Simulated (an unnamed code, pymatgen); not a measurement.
**From a powder pattern to the unit cell**

A single-phase powder gives the lines below with neutrons of λ = 1.594 Å (absorption by B left out). Its formula is LuTi3B.

Simulated with pymatgen: kinematic powder neutron diffraction, constant wavelength, bound coherent scattering lengths of natural elements, Lorentz factor 1/(sin² θ cos θ), nuclear scattering alone; isotropic B of 1.06 Å² (Lu), 1.43 Å² (Ti) and 2.17 Å² (B). Listed are lines of intensity 0.1 or more between 10° and 150°, the first 20.

```tsv
2θ (°)	d (Å)	I
20.824	4.4100	11.9
29.616	3.1183	100.0
36.483	2.5461	11.4
42.379	2.2050	0.4
47.671	1.9722	9.9
52.551	1.8004	61.6
61.483	1.5592	0.4
65.664	1.4700	7.2
69.710	1.3946	34.7
73.654	1.3297	7.0
77.519	1.2731	0.2
81.327	1.2231	4.3
85.097	1.1786	47.4
96.344	1.0696	7.1
100.127	1.0394	27.3
103.954	1.0117	3.3
107.847	0.9861	0.3
111.826	0.9623	6.4
115.920	0.9402	15.5
124.594	0.9002	0.2
```

**Task.** Index the lines, give the cell and say what the absences tell of the space group.

Take 1/d² = (2 sin θ/λ)² for each line. The values are whole multiples N of one number, 0.051419 Å⁻², so the metric is cubic with N = h² + k² + l².

| 2θ (°) | 1/d² (Å⁻²) | N | hkl | a = d√N (Å) |
| --- | --- | --- | --- | --- |
| 20.824 | 0.05142 | 1 | 100 | 4.4100 |
| 29.616 | 0.10283 | 2 | 110 | 4.4101 |
| 36.483 | 0.15425 | 3 | 111 | 4.4100 |
| 42.379 | 0.20568 | 4 | 200 | 4.4100 |
| 47.671 | 0.25709 | 5 | 210 | 4.4100 |
| 52.551 | 0.30852 | 6 | 211 | 4.4100 |
| 61.483 | 0.41135 | 8 | 220 | 4.4100 |
| 65.664 | 0.46277 | 9 | 221, 300 | 4.4100 |
| 69.710 | 0.51418 | 10 | 310 | 4.4100 |
| 73.654 | 0.56561 | 11 | 311 | 4.4100 |
| 77.519 | 0.61703 | 12 | 222 | 4.4100 |
| 81.327 | 0.66845 | 13 | 320 | 4.4100 |
| 85.097 | 0.71987 | 14 | 321 | 4.4100 |
| 96.344 | 0.87412 | 17 | 410, 322 | 4.4100 |
| 100.127 | 0.92555 | 18 | 411, 330 | 4.4100 |
| 103.954 | 0.97696 | 19 | 331 | 4.4100 |
| 107.847 | 1.02838 | 20 | 420 | 4.4100 |
| 111.826 | 1.07979 | 21 | 421 | 4.4100 |
| 115.920 | 1.13121 | 22 | 332 | 4.4100 |
| 124.594 | 1.23405 | 24 | 422 | 4.4100 |

Cell: a = 4.4100 Å; volume 85.8 Å³.

In the true structure no condition holds for general hkl: the lattice is primitive. The space group sets no further condition on zones or rows. Absences alone leave P23, Pm-3, P432, P-43m and Pm-3m; intensities must choose among them.

In the model, 1 formula unit of LuTi3B fills the cell, 17.2 Å³ a site, density 6.38 g/cm³.

The structure behind the pattern is LuTi₃B in Pm-3m (no. 221):

```
site  atom    x    y    z
  1a    Lu    0    0    0
  3c    Ti  1/2    0  1/2
  1b     B  1/2  1/2  1/2
```

The structure is made up (other elements in a known structure type) and was relaxed with DFT (PBEsol) in that symmetry; it need not be stable.

Wall times of the underlying runs (LuTi3B), all on 4 threads of Intel Xeon Platinum 8259CL at 2.50GHz (Skylake/Cascade Lake), shared host:

| program | run | level | atoms | k-mesh | cutoff | wall time |
| --- | --- | --- | --- | --- | --- | --- |
| pymatgen | neutron powder pattern | – | – | – | – | 1.8 s |
| unnamed code | cell relaxation | PBEsol | 5 | 6×6×6 | 420 eV | 14 s |

[Logs are printed without paths, hosts, clocks, repeated set-up lines and the standing remarks that a program may print on its own settings, such as how far it seeks lower states.]

[A formula made up here can match a known compound.]
